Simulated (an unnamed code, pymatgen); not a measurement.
# Zn2GaNiSe4, a series: Cr in place of Ga

Space group R3m (no. 160), a = 3.8996 Å, c = 39.4749 Å.

| site | atom | x | y | z |
| --- | --- | --- | --- | --- |
| 3a | Se | 2/3 | 1/3 | 0.0185 |
| 3a | Se | 1/3 | 2/3 | 0.1024 |
| 3a | Se | 0 | 0 | 0.1865 |
| 3a | Se | 2/3 | 1/3 | 0.2788 |
| 3a | Ga | 0 | 0 | 0.2499 |
| 3a | Zn | 2/3 | 1/3 | 0.0793 |
| 3a | Zn | 1/3 | 2/3 | 0.1629 |
| 3a | Ni | 0 | 0 | 0.0041 |

The structure is made up (other elements in a known structure type) and was relaxed with DFT (PBEsol) in that symmetry; it need not be stable.

The pattern is calculated, not measured: kinematic powder X-ray diffraction, neutral independent atoms without anomalous dispersion, Lorentz-polarisation factor of an unpolarised beam without monochromator (pymatgen; no thermal factor). In this Laue class inequivalent planes fall at the same angle; a line is named by one strong member, which may differ between radiations.

Radiation: Cu Kα (mean) X-rays, λ = 1.54184 Å; lines of intensity 0.5 or more. Sites are counted in the order of the table. The series: Cr in place of Ga, at the fixed cell. At x = 0.5 the mixed sites hold 0.5 Ga, 0.5 Cr (multiplicity 3), and the other members scale with x.

The cell is held, so positions stay and only intensities move (strongest line of each pattern = 100).

```
2θ (°)     hkl  x = 0    0.3    0.4    0.5
  6.72     003    1.5    2.2    2.5    2.8
 13.46     006   <0.5   <0.5    0.5    0.6
 27.11  0 0 12   28.0   27.9   27.9   27.9
 27.92     104  100.0  100.0  100.0  100.0
 32.12     018    0.6    0.8    0.9    0.9
 34.07  0 0 15    1.1    1.2    1.2    1.3
 34.97  1 0 10    0.5   <0.5   <0.5   <0.5
 39.93  1 0 13    2.3    2.2    2.2    2.2
 41.16  0 0 18    0.7    0.7    0.8    0.8
 41.73  0 1 14    1.4    1.3    1.2    1.2
```

Among lines that reach an intensity of 2 and stay in both lists, at x = 0.5 003 rises most in proportion (1.5 to 2.8) and 1 0 13 falls most (2.3 to 2.2). Each list is scaled to its own strongest line, so a change of that line moves all others; ratios of lines are what counts.

The contrast between Ga and Cr is 7 electrons for X-rays and 3.65 fm for neutrons (7.288 and 3.635 fm).

The same ends with neutrons of λ = 1.5402 Å (no thermal factor), 2θ from 5° to 50°, the lines of either list (24 at most); a dash means under 1:

```csv
2θ (°),hkl,x = 0,0.5
6.71,003,12.0,13.8
13.44,006,1.9,3.8
26.46,101,1.6,1.4
26.75,012,-,1.9
27.08,0 0 12,30.3,30.2
27.89,104,100.0,100.0
28.72,015,2.5,2.2
30.83,107,2.2,2.1
34.03,0 0 15,1.2,1.8
39.88,1 0 13,1.8,1.3
41.12,0 0 18,1.6,1.9
41.69,0 1 14,1.5,1.4
45.48,1 0 16,69.3,68.7
46.53,110,77.7,77.4
47.07,113,1.7,1.9
47.47,0 1 17,6.0,5.1
48.37,0 0 21,1.7,1.6
48.65,116,1.0,2.0
```

Wall times in the study that this comes from, which may hold more runs than are used here (Zn2GaNiSe4), all on 4 threads of Arm Neoverse V1, shared host:

| program | run | level | atoms | k-mesh | cutoff | runs | wall time |
| --- | --- | --- | --- | --- | --- | --- | --- |
| pymatgen | X-ray powder pattern | – | – | – | – | 4 | 1.5 to 1.6 s each |
| pymatgen | neutron powder pattern | – | – | – | – | 2 | 1.5 s each |
| unnamed code | cell relaxation | PBEsol, spin-polarised | 8 | 8×8×8 | 420 eV | 1 | 8.9 min |

[Logs are printed without paths, hosts, clocks, repeated set-up lines and the standing remarks that a program may print on its own settings, such as how far it seeks lower states.]

[A formula made up here can match a known compound.]
